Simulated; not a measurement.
# Honeycomb AsSb monolayer in a perpendicular field

What dipole does a perpendicular field induce in the honeycomb AsSb monolayer, and does the gap follow? A positive field points along +c.

Program: an electronic-structure code. Level of theory: plane-wave DFT, PBE-D3(BJ), built-in PAW (set soft_1); PAW set soft_1. Results are calculated unless marked as measured.

## (1) Starting point

The cell holds 2 atoms: 1 Sb and 1 As. Its edges and angles: a = 3.860 Å, b = 3.860 Å, c = 34.020 Å, α = 90.0°, β = 90.0°, γ = 120.0°. Vacuum lies along c.

Structure file:

```cif
data_structure
_symmetry_space_group_name_H-M 'P 1'
_symmetry_Int_Tables_number 1
_cell_length_a 3.8600
_cell_length_b 3.8600
_cell_length_c 34.0200
_cell_angle_alpha 90.000
_cell_angle_beta 90.000
_cell_angle_gamma 120.000
_cell_volume 438.97
loop_
_atom_site_label
_atom_site_type_symbol
_atom_site_fract_x
_atom_site_fract_y
_atom_site_fract_z
_atom_site_occupancy
Sb1 Sb 0.66667 0.33333 0.47766 1
As2 As 0.33333 0.66667 0.52234 1
```

## (2) Relaxation

The starting cell is a guess, so the in-plane lattice and the atoms are relaxed first, with the slab cut off from its images along the normal.

Input file input.yaml:

```yaml
crystal:
  lattice:
    - [3.86, 0.0, 0.0]
    - [-1.93, 3.3428580586, 0.0]
    - [0.0, 0.0, 34.0199999988]
  atoms:
    - { symbol: Sb, position: [0.6666666667, 0.3333333333, 0.4776601999] }
    - { symbol: As, position: [0.3333333333, 0.6666666667, 0.5223398001] }
  periodic: [true, true, false]
kpoints:
  mp_grid: { grid: [12, 12, 1] }
hamiltonian:
  xc: pbe
  dispersion: d3bj
  pseudopotentials: { kind: paw, paw: { folder: soft_1 } }
scf:
  occupations: { method: fermi_dirac, width: 0.05 }
  convergence: { dr2_threshold: 1.0e-09 }
relax:
  f_tol: 0.004
  max_steps: 90
  cell: {}
output:
  write_potential: true
  write_density: true
  volumetric_format: npy
```

The run is started by

```console
$ dft run input.yaml --threads 2 --pin off --max-ram 3072MiB --backend cpu --events-out ev --progress --plain --runs-dir out
```

Numbers of over 12 decimals in the logs are rounded to 6 here.

The program printed:

```text
Warning: relax.cell: scf.convergence.dr2_threshold = 1e-9 eV is looser than the 1.50704089538e-10 eV advised for a relaxation that steers and ends on the stress (1e-10 eV for each atom of the cell: 2, times the square of relax.cell.stress_2d_tol = 0.05 N/m over 11.5 Å (the atoms' height at the walk's start and 5 Å past either face), 4.340e-2 GPa, over a crystal's default 0.05). What an SCF threshold leaves in a stress goes as its square root, and in the free energy as the threshold itself, and one threshold admits the most on a small cell: [figures from the program's tests cut] Set scf.convergence.dr2_threshold to 1.50704089538e-10 eV or tighter. [rest of the remark cut]
Engine: dft, aarch64-unknown-linux-gnu
Pseudopotentials: kind: paw
Pseudopotential: Sb, paw, valence charge 15, recommended cutoff 420 eV (normal), soft_1/Sb.paw
Pseudopotential: As, paw, valence charge 15, recommended cutoff 420 eV (normal), soft_1/As.paw
Functional definition: PBE
  parameter kappa = 0.804
  parameter beta = 0.066725
  exchange = pbe_x(kappa = kappa, mu = beta*pi^2/3)
  correlation = pbe_c(beta = beta)
Crystal: 2 atoms, lattice volume = 438.975 Å³
Basis set: ecut = 420 eV, 8645 PW (Γ), exchange–correlation on 54×54×480 points (8 copies of the dense FFT grid, shifted against one another)
Bands: 19, of which v1, the nominal top of the filled ones, is band 15 counted from 1 (14 counted from 0)
Symmetry: 6 space group operations
Space group: P3m1 (ITA 156), of the structure as read, at distance tolerance 7.6e-5 Å
k-points: 19 of 144 (time reversal used)
Non-local potential: Sb, projectors of the file, l = 0: 2, l = 1: 2, l = 2: 2, l = 3: 1
Non-local potential: As, projectors of the file, l = 0: 2, l = 1: 2, l = 2: 3, l = 3: 1
PAW form: soft (Blöchl's): semilocal exchange-correlation on the pseudo side does not see the compensation charge
PAW one-centre angular grid: Sb, 590 points (default); XC on 64 Gauss nodes
PAW one-centre angular grid: As, 590 points (default); XC on 64 Gauss nodes
Initial density: superposition of atomic densities (neutral atoms: chi_scale 0, normalization atom)
Initial wavefunctions: pseudopotential atomic-orbital guess
Functional: x = pbe(κ = 0.804, μ = 0.219515), c = pbe(β = 0.066725)
iter 1 solved again at ethr=2.48e-3 eV; its pass at ethr=3.10e-3 eV (dr2=7.45e-1 eV) is discarded
SCF iter   1: F=—  HF=-11341.176017 eV  |F-HF|=—  |Δ(HF+E_count)|=         —  Δρ=9.03e-3  dr2=7.59e-1  ethr=2.48e-3  ⟨swp⟩=1.1  Hψ=3364  notcnv=0
preconditioner: auto → Resta (q_TF=auto, 1.745 Å⁻¹)  ε∞=1.4  [insulator: Δε(μ)=1.653 eV  Ē_g=8.757 eV  σ=0.050 eV  W_gap=1.00  n_scr=18 (ndim 8)  ℏωp=5.6 eV  f_vac=0.818  D(μ)=0.00/eV (n_scr^D=0)  ε∞_Penn≈1.4  vacuum switching on, ρ_ref=5.6e-3 e/Å³]
SCF iter   2: F=—  HF=-11341.328163 eV  |F-HF|=—  |Δ(HF+E_count)|=   1.52e-1  Δρ=7.62e-3  dr2=2.33e0  ethr=2.48e-3  ⟨swp⟩=4.8  Hψ=1106  notcnv=0  recentre
SCF iter   3: F=—  HF=-11341.105098 eV  |F-HF|=—  |Δ(HF+E_count)|=   2.23e-1  Δρ=5.69e-3  dr2=2.76e-1  ethr=2.48e-3  ⟨swp⟩=4.6  Hψ=886  notcnv=0
SCF iter   4: F=—  HF=-11341.070134 eV  |F-HF|=—  |Δ(HF+E_count)|=   3.50e-2  Δρ=1.92e-3  dr2=1.23e-2  ethr=9.20e-4  ⟨swp⟩=3.0  Hψ=643  notcnv=0
SCF iter   5: F=—  HF=-11341.069908 eV  |F-HF|=—  |Δ(HF+E_count)|=   2.26e-4  Δρ=2.78e-4  dr2=3.98e-4  ethr=4.09e-5  ⟨swp⟩=3.5  Hψ=627  notcnv=0
SCF iter   6: F=—  HF=-11341.069948 eV  |F-HF|=—  |Δ(HF+E_count)|=   4.01e-5  Δρ=1.11e-4  dr2=2.25e-5  ethr=1.33e-6  ⟨swp⟩=2.7  Hψ=527  notcnv=0
SCF iter   7: F=—  HF=-11341.069967 eV  |F-HF|=—  |Δ(HF+E_count)|=   1.88e-5  Δρ=1.87e-5  dr2=2.73e-6  ethr=7.50e-8  ⟨swp⟩=3.5  Hψ=637  notcnv=0
SCF iter   8: F=—  HF=-11341.069980 eV  |F-HF|=—  |Δ(HF+E_count)|=   1.32e-5  Δρ=5.51e-6  dr2=1.43e-7  ethr=9.11e-9  ⟨swp⟩=3.1  Hψ=601  notcnv=0
SCF iter   9: F=—  HF=-11341.069980 eV  |F-HF|=—  |Δ(HF+E_count)|=   7.85e-8  Δρ=8.44e-7  dr2=7.02e-9  ethr=4.77e-10  ⟨swp⟩=3.6  Hψ=771  notcnv=0
SCF iter  10: F=-11341.069980 eV  HF=-11341.069980 eV  |F-HF|=6.91e-11  |Δ(HF+E_count)|=  2.76e-10  Δρ=3.19e-7  dr2=8.65e-10  ethr=3.33e-12  ⟨swp⟩=11.9  Hψ=2617  notcnv=0
SCF 1 converged in 10 iterations: F = -11341.069980 eV  dr2 = 8.65e-10
  greatest PAW one-centre occupation: 0.999 electrons in one spin orbital (limit 2), on the As atom at site 1 (counted from 0), in its partial waves of l = 2
relax step   1: F+E_penalty+E_count = -11341.06997989 eV  Δ(F+E_penalty+E_count) = +0.000e0 eV  max|allowed force component| = 1.250e-1 eV/Å  Δτ_max = 0.0000 Å  P = -0.575 N/m  Ω = 438.975 Å³  fix = [c, alpha, beta]  reactions: c -0.000 N/m  (10 SCF iters, accepted)
Crystal: 2 atoms, lattice volume = 434.583 Å³
Basis set: ecut = 420 eV, 8477 PW (Γ), exchange–correlation on 54×54×480 points (8 copies of the dense FFT grid, shifted against one another)
Initial density: handed on by an earlier stage of this run
Initial wavefunctions: those handed on with the density
iter 1 solved again at ethr=4.54e-6 eV; its pass at ethr=3.10e-3 eV (dr2=1.36e-3 eV) is discarded
SCF iter   1: F=—  HF=-11341.070310 eV  |F-HF|=—  |Δ(HF+E_count)|=         —  Δρ=4.65e-4  dr2=1.25e-3  ethr=4.54e-6  ⟨swp⟩=3.0  Hψ=2607  notcnv=0
preconditioner: auto → Resta (q_TF=auto, 1.747 Å⁻¹)  ε∞=1.4  [insulator: Δε(μ)=1.536 eV  Ē_g=8.688 eV  σ=0.050 eV  W_gap=1.00  n_scr=18 (ndim 8)  ℏωp=5.6 eV  f_vac=0.825  D(μ)=0.00/eV (n_scr^D=0)  ε∞_Penn≈1.4  vacuum switching on, ρ_ref=5.5e-3 e/Å³]
SCF iter   2: F=—  HF=-11341.069978 eV  |F-HF|=—  |Δ(HF+E_count)|=   3.32e-4  Δρ=2.18e-4  dr2=1.48e-4  ethr=4.16e-6  ⟨swp⟩=3.3  Hψ=722  notcnv=0
SCF iter   3: F=—  HF=-11341.069977 eV  |F-HF|=—  |Δ(HF+E_count)|=   1.47e-6  Δρ=6.86e-5  dr2=5.66e-5  ethr=4.94e-7  ⟨swp⟩=2.7  Hψ=587  notcnv=0
SCF iter   4: F=—  HF=-11341.070005 eV  |F-HF|=—  |Δ(HF+E_count)|=   2.84e-5  Δρ=7.24e-5  dr2=2.50e-4  ethr=1.89e-7  ⟨swp⟩=3.4  Hψ=605  notcnv=0
SCF iter   5: F=—  HF=-11341.069978 eV  |F-HF|=—  |Δ(HF+E_count)|=   2.73e-5  Δρ=8.79e-6  dr2=4.30e-7  ethr=1.89e-7  ⟨swp⟩=2.0  Hψ=418  notcnv=0
SCF iter   6: F=—  HF=-11341.069991 eV  |F-HF|=—  |Δ(HF+E_count)|=   1.31e-5  Δρ=3.30e-6  dr2=5.07e-8  ethr=1.43e-9  ⟨swp⟩=3.9  Hψ=789  notcnv=0
SCF iter   7: F=—  HF=-11341.069991 eV  |F-HF|=—  |Δ(HF+E_count)|=   4.85e-9  Δρ=9.86e-7  dr2=3.00e-9  ethr=1.69e-10  ⟨swp⟩=2.8  Hψ=707  notcnv=0
SCF iter   8: F=-11341.069991 eV  HF=-11341.069991 eV  |F-HF|=4.46e-10  |Δ(HF+E_count)|=   2.33e-9  Δρ=3.41e-7  dr2=7.30e-10  ethr=3.33e-12  ⟨swp⟩=12.4  Hψ=2627  notcnv=0
SCF 2 converged in 8 iterations: F = -11341.069991 eV  dr2 = 7.30e-10
relax step   2: F+E_penalty+E_count = -11341.06999092 eV  Δ(F+E_penalty+E_count) = -1.103e-5 eV  max|allowed force component| = 2.824e-1 eV/Å  Δτ_max = 0.0160 Å  P = -0.007 N/m  Ω = 434.583 Å³  energy of the carried Pulay correction = +7.058e-5 eV  fix = [c, alpha, beta]  (8 SCF iters, rejected (line search))
Crystal: 2 atoms, lattice volume = 436.823 Å³
Basis set: ecut = 420 eV, 8573 PW (Γ), exchange–correlation on 54×54×480 points (8 copies of the dense FFT grid, shifted against one another)
iter 1 solved again at ethr=2.81e-6 eV; its pass at ethr=3.10e-3 eV (dr2=8.44e-4 eV) is discarded
SCF iter   1: F=—  HF=-11341.072605 eV  |F-HF|=—  |Δ(HF+E_count)|=         —  Δρ=3.46e-4  dr2=7.28e-4  ethr=2.81e-6  ⟨swp⟩=2.9  Hψ=2542  notcnv=0
preconditioner: auto → Resta (q_TF=auto, 1.746 Å⁻¹)  ε∞=1.4  [insulator: Δε(μ)=1.474 eV  Ē_g=8.616 eV  σ=0.050 eV  W_gap=1.00  n_scr=18 (ndim 8)  ℏωp=5.6 eV  f_vac=0.824  D(μ)=0.00/eV (n_scr^D=0)  ε∞_Penn≈1.4  vacuum switching on, ρ_ref=5.4e-3 e/Å³]
SCF iter   2: F=—  HF=-11341.072405 eV  |F-HF|=—  |Δ(HF+E_count)|=   2.00e-4  Δρ=1.65e-4  dr2=8.10e-5  ethr=2.43e-6  ⟨swp⟩=3.2  Hψ=650  notcnv=0
SCF iter   3: F=—  HF=-11341.072407 eV  |F-HF|=—  |Δ(HF+E_count)|=   1.97e-6  Δρ=5.17e-5  dr2=4.27e-5  ethr=2.70e-7  ⟨swp⟩=2.6  Hψ=513  notcnv=0
SCF iter   4: F=—  HF=-11341.072421 eV  |F-HF|=—  |Δ(HF+E_count)|=   1.40e-5  Δρ=5.89e-5  dr2=1.53e-4  ethr=1.42e-7  ⟨swp⟩=3.2  Hψ=507  notcnv=0  recentre
SCF iter   5: F=—  HF=-11341.072405 eV  |F-HF|=—  |Δ(HF+E_count)|=   1.58e-5  Δρ=1.02e-5  dr2=3.36e-7  ethr=1.42e-7  ⟨swp⟩=2.0  Hψ=436  notcnv=0
SCF iter   6: F=—  HF=-11341.072416 eV  |F-HF|=—  |Δ(HF+E_count)|=   1.15e-5  Δρ=2.81e-6  dr2=2.13e-8  ethr=1.12e-9  ⟨swp⟩=3.4  Hψ=711  notcnv=0
SCF iter   7: F=-11341.072416 eV  HF=-11341.072416 eV  |F-HF|=4.18e-11  |Δ(HF+E_count)|=   6.10e-9  Δρ=4.02e-7  dr2=7.54e-10  ethr=3.33e-12  ⟨swp⟩=10.9  Hψ=3169  notcnv=0
SCF 3 converged in 7 iterations: F = -11341.072416 eV  dr2 = 7.54e-10
relax step   3: F+E_penalty+E_count = -11341.07241616 eV  Δ(F+E_penalty+E_count) = -2.436e-3 eV  max|allowed force component| = 1.340e-2 eV/Å  Δτ_max = 0.0038 Å  P = -0.371 N/m  Ω = 436.823 Å³  energy of the carried Pulay correction = +3.449e-5 eV  fix = [c, alpha, beta]  reactions: c -0.000 N/m  (7 SCF iters, accepted)
[...]
relax step   4: F+E_penalty+E_count = -11341.07456531 eV  Δ(F+E_penalty+E_count) = -2.149e-3 eV  max|allowed force component| = 2.107e-2 eV/Å  Δτ_max = 0.0024 Å  P = -0.024 N/m  Ω = 431.243 Å³  energy of the carried Pulay correction = +1.247e-4 eV  fix = [c, alpha, beta]  reactions: c -0.000 N/m  (8 SCF iters, accepted)
[...]
relax step   5: F+E_penalty+E_count = -11341.07462216 eV  Δ(F+E_penalty+E_count) = -5.685e-5 eV  max|allowed force component| = 2.204e-3 eV/Å  Δτ_max = 0.0014 Å  P = +0.002 N/m  Ω = 430.560 Å³  energy of the carried Pulay correction = +1.359e-4 eV  fix = [c, alpha, beta]  reactions: c +0.000 N/m  (6 SCF iters, accepted)
Initial wavefunctions: pseudopotential atomic-orbital guess (no wavefunctions were taken with the density)
iter 1 solved again at ethr=8.02e-7 eV; its pass at ethr=3.10e-3 eV (dr2=2.41e-4 eV) is discarded
SCF iter   1: F=—  HF=-11341.074476 eV  |F-HF|=—  |Δ(HF+E_count)|=         —  Δρ=8.15e-6  dr2=1.23e-7  ethr=8.02e-7  ⟨swp⟩=5.5  Hψ=4135  notcnv=0
eigensolver tolerance schedule: the retry pair's looser diagonalisation over-reported the residual by 1951.41 of it (diagonalisation noise at 1.02 of the residual, at the tolerance the schedule requests for it); recorded, not acted on — ethr = c·dr2/N_el stays at c = 1.0e-1
preconditioner: auto → Resta (q_TF=auto, 1.750 Å⁻¹)  ε∞=1.4  [insulator: Δε(μ)=1.402 eV  Ē_g=8.656 eV  σ=0.050 eV  W_gap=1.00  n_scr=18 (ndim 8)  ℏωp=5.7 eV  f_vac=0.824  D(μ)=0.00/eV (n_scr^D=0)  ε∞_Penn≈1.4  vacuum switching on, ρ_ref=5.4e-3 e/Å³]
SCF iter   2: F=—  HF=-11341.074492 eV  |F-HF|=—  |Δ(HF+E_count)|=   1.68e-5  Δρ=2.95e-6  dr2=2.61e-8  ethr=4.11e-10  ⟨swp⟩=4.3  Hψ=940  notcnv=0
SCF iter   3: F=—  HF=-11341.074492 eV  |F-HF|=—  |Δ(HF+E_count)|=   1.21e-8  Δρ=1.92e-6  dr2=7.38e-8  ethr=8.71e-11  ⟨swp⟩=3.7  Hψ=839  notcnv=0
SCF iter   4: F=—  HF=-11341.074492 eV  |F-HF|=—  |Δ(HF+E_count)|=   3.77e-9  Δρ=1.10e-6  dr2=2.13e-8  ethr=8.71e-11  ⟨swp⟩=2.2  Hψ=434  notcnv=0
SCF iter   5: F=—  HF=-11341.074492 eV  |F-HF|=—  |Δ(HF+E_count)|=  9.42e-10  Δρ=4.89e-7  dr2=1.71e-9  ethr=7.11e-11  ⟨swp⟩=1.5  Hψ=381  notcnv=0
SCF iter   6: F=-11341.074492 eV  HF=-11341.074492 eV  |F-HF|=1.73e-10  |Δ(HF+E_count)|=  1.84e-10  Δρ=9.63e-8  dr2=1.63e-11  ethr=3.33e-12  ⟨swp⟩=16.2  Hψ=2945  notcnv=0
SCF 6 converged in 6 iterations: F = -11341.074492 eV  dr2 = 1.63e-11
relax step   6: F+E_penalty+E_count = -11341.07449238 eV  Δ(F+E_penalty+E_count) = +1.298e-4 eV  max|allowed force component| = 2.287e-3 eV/Å  Δτ_max = 0.0000 Å  P = +0.001 N/m  Ω = 430.560 Å³  fix = [c, alpha, beta]  reactions: c +0.000 N/m  stress off target by 1.43e-3 N/m on what of the cell is left free  SCF on the basis re-selected at this cell (its energy is not comparable with the rows above)  (6 SCF iters)
basis re-selected at this cell: Δ(F+E_penalty+E_count) = +1.298e-4 eV, ΔP = -0.000 N/m vs the last step (what re-selecting the basis moved, of the pressure what is left beyond the Pulay correction that the steps carried, after the strain that the cell walked since its last selection, with what the two solves' SCF thresholds leave and, on support functions, any second-order correction that the steps lacked; it is no m [...]
SCF converged after 6 iterations
Free energy (F): -11341.074492 eV
Harris-Foulkes:  -11341.074492 eV  (|F-HF|=1.73e-10)
Internal energy: -11341.074492 eV  (E = F + TS)
E sigma→0 (E₀):  -11341.074492 eV
Entropy (-TS):   -0.000000 eV (-0.000 meV/atom)
Fermi energy:    -4.363951 eV
--- Per-component energies (eV) ---
  E_band       = -835.358783
  E_kinetic    = 258.488563
  E_local      = -51718.228130  (includes V_loc(G=0)·N_el)
  E_nonlocal   = -3.356587
  E_hartree    = 25629.866964
  E_xc         = -168.175774
  E_vxc        = -162.909513  (∫ρ·V_xc dr)
  E_paw        = -6556.896958  (= ΣΔE_a)
  E_vpaw       = -469.087231  (= ΣTr[D̂ρ^β])
  E_aug_tail   = 0.000133  (compensation charges beyond the density's cutoff)
  E_ewald      = 21217.676584
  E_disp       = -0.449286  (pairwise vdW)
  E_smearing   = -0.000000  (= −TS)
  E_closure    = -0.000000  (closes the sum)
  Σ components = -11341.074492   (vs F -11341.074492, Δ=0.00e0)
--- Forces (eV/Å), atoms counted from 1 ---
  atom   1  Sb     0.00000000     0.00000000    -0.00228653
  atom   2  As    -0.00000000    -0.00000000     0.00228712
  max |Σ_I F_I| component: 5.88e-7 eV/Å
--- 2D stress c σ (N/m, compression-positive) ---
        0.001435      -0.000000       0.000000
        0.000000       0.001435      -0.000000
        0.000000      -0.000000       0.000000
  P = ½ c Tr σ = 0.0014 N/m
--- Band table (eV; the first three rows and the last of 19) ---
  k-point 0: bands = [... 11 lower, -11.8772, -5.7526, -5.0373, -5.0373, -3.2150, -1.7101, -1.7101, -0.6267]
  k-point 1: bands = [... 11 lower, -11.8616, -5.8303, -5.7070, -5.2185, -2.6635, -1.8802, -1.5401, -0.5071]
  k-point 2: bands = [... 11 lower, -11.8518, -7.0260, -5.6273, -5.6195, -2.9490, -1.3823, -1.2134, -0.1845]
  k-point 18: bands = [... 11 lower, -13.5421, -9.0243, -7.1766, -6.8094, -3.4354, -1.3759, -0.6620, 2.2642]
  the weakly bound empty levels are not read free of the cell's end (no_gap_told)
--- Relaxed structure (5 steps of the walk, 4 accepted, 1 SCFs on fresh bases) ---
  F+E_penalty+E_count = -11341.07449238 eV   max|allowed force component| = 2.287e-3 eV/Å   (the final SCF, on the basis selected at the relaxed cell)
  cell:  # Å, volume = 430.5602 Å³
    - [3.822825, -1.3757404817528466e-18, 0]
    - [-1.911413, 3.310664, 0]
    - [0, 0, 34.0199999988]
  atoms:
    - { symbol: Sb, position: [0.666667, 0.333333, 0.477662] }
    - { symbol: As, position: [0.333333, 0.666667, 0.522338] }
```

Wall time 45 s (2 threads of Arm Neoverse V1, shared host); peak memory 0.62 GiB.

The steps of the relaxation:

| step | energy less that of the first step (eV) | largest force component (eV/Å) | volume (Å³) |
| --- | --- | --- | --- |
| 1 | 0.0000 | 0.1250 | 438.97 |
| 2 | 0.0000 | 0.2824 | 434.58 |
| 3 | -0.0024 | 0.0134 | 436.82 |
| 4 | -0.0046 | 0.0211 | 431.24 |
| 5 | -0.0046 | 0.0022 | 430.56 |
| 6* | -0.0045 | 0.0023 | 430.56 |

Relaxation steps marked * repeat the geometry before them on a plane-wave basis chosen anew for their cell, so energy and pressure can jump there. Relaxation step 2 was tried and not accepted.

The run keeps the 6 symmetry operations that it works with, so distortions that break them were not tested.

| cell as run | before | after | change |
| --- | --- | --- | --- |
| a (Å) | 3.860 | 3.823 | -1.0 % |
| b (Å) | 3.860 | 3.823 | -1.0 % |

Final coordinates:

```
Sb As
1.0
     3.82283    0.00000    0.00000
    -1.91141    3.31066    0.00000
     0.00000    0.00000   34.02000
Sb As
1 1
Direct
  0.66667 0.33333 0.47766
  0.33333 0.66667 0.52234
```

The lattice constant a goes from 3.860 to 3.823 Å.

[end of part 1 of 2]

[Logs are printed without paths, hosts, clocks, repeated set-up lines and the standing remarks that a program may print on its own settings, such as how far it seeks lower states.]

[Hosts, paths, dates, database ids (printed as entryN), source tags and the programs' standing remarks are cut or masked in the printed files.]

[Maps of the electrostatic potential energy from the program leave out the sawtooth potential of an applied field or a dipole correction, so their vacuum need not be flat; planar profiles and work functions include it.]
